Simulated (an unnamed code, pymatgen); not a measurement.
**An unknown phase: cell and symmetry from its lines**

A single-phase powder gives the lines below with Co Kα1 X-rays, λ = 1.78896 Å. Its formula is Ba2Mo.

Calculated pattern (pymatgen): kinematic powder X-ray diffraction, neutral independent atoms without anomalous dispersion, Lorentz-polarisation factor of an unpolarised beam without monochromator, no thermal factor. Listed are lines of intensity 0.5 or more between 0° and 115°.

```csv
2θ (°),I
23.178,18.0
26.826,25.9
38.301,100.0
45.247,9.2
47.379,7.7
55.283,17.4
60.738,3.8
62.490,10.3
69.250,36.1
74.123,2.9
82.007,11.8
86.656,3.0
88.199,5.6
94.370,18.5
99.027,1.2
100.592,3.8
106.943,5.7
111.848,2.5
113.519,3.8
```

**Task.** Index the lines, give the cell and say what the absences tell of the space group.

Take 1/d² = (2 sin θ/λ)² for each line. The values are whole multiples N of one number, 0.016813 Å⁻², so the metric is cubic with N = h² + k² + l².

| 2θ (°) | 1/d² (Å⁻²) | N | hkl | a = d√N (Å) |
| --- | --- | --- | --- | --- |
| 23.178 | 0.05044 | 3 | 111 | 7.7121 |
| 26.826 | 0.06725 | 4 | 200 | 7.7121 |
| 38.301 | 0.13451 | 8 | 220 | 7.7121 |
| 45.247 | 0.18495 | 11 | 311 | 7.7121 |
| 47.379 | 0.20176 | 12 | 222 | 7.7121 |
| 55.283 | 0.26902 | 16 | 400 | 7.7121 |
| 60.738 | 0.31946 | 19 | 331 | 7.7120 |
| 62.490 | 0.33627 | 20 | 420 | 7.7121 |
| 69.250 | 0.40352 | 24 | 422 | 7.7121 |
| 74.123 | 0.45396 | 27 | 511, 333 | 7.7121 |
| 82.007 | 0.53803 | 32 | 440 | 7.7121 |
| 86.656 | 0.58847 | 35 | 531 | 7.7121 |
| 88.199 | 0.60529 | 36 | 442, 600 | 7.7121 |
| 94.370 | 0.67254 | 40 | 620 | 7.7120 |
| 99.027 | 0.72298 | 43 | 533 | 7.7121 |
| 100.592 | 0.73980 | 44 | 622 | 7.7121 |
| 106.943 | 0.80704 | 48 | 444 | 7.7121 |
| 111.848 | 0.85749 | 51 | 711, 551 | 7.7121 |
| 113.519 | 0.87430 | 52 | 640 | 7.7121 |

Cell: a = 7.7121 Å; volume 458.7 Å³.

All indices obey h, k, l all odd or all even, so the lattice is face-centred (F). The space group sets no further condition on zones or rows. Absences alone leave F23, Fm-3, F432, F-43m and Fm-3m; intensities must choose among them.

In the model, 4 formula units of Ba2Mo fill the cell, 38.2 Å³ a site, density 5.37 g/cm³.

The pattern was computed from this structure, Ba2Mo, Fm-3m (no. 225):

```csv
site,atom,x,y,z
8c,Ba,1/4,3/4,3/4
4a,Mo,0,0,0
```

A made-up structure: cell and coordinates come from a PBE relaxation of a made-up starting structure.

Run times and hardware (Ba2Mo), all on 4 threads of Arm Neoverse V1, shared host:

| program | run | level | atoms | k-mesh | cutoff | wall time |
| --- | --- | --- | --- | --- | --- | --- |
| pymatgen | X-ray powder pattern | – | – | – | – | 1.8 s |
| unnamed code | cell relaxation | PBE | 3 | 6×6×6 | 420 eV | 4.4 s |

[Logs are printed without paths, hosts, clocks, repeated set-up lines and the standing remarks that a program may print on its own settings, such as how far it seeks lower states.]

[A formula made up here can match a known compound.]
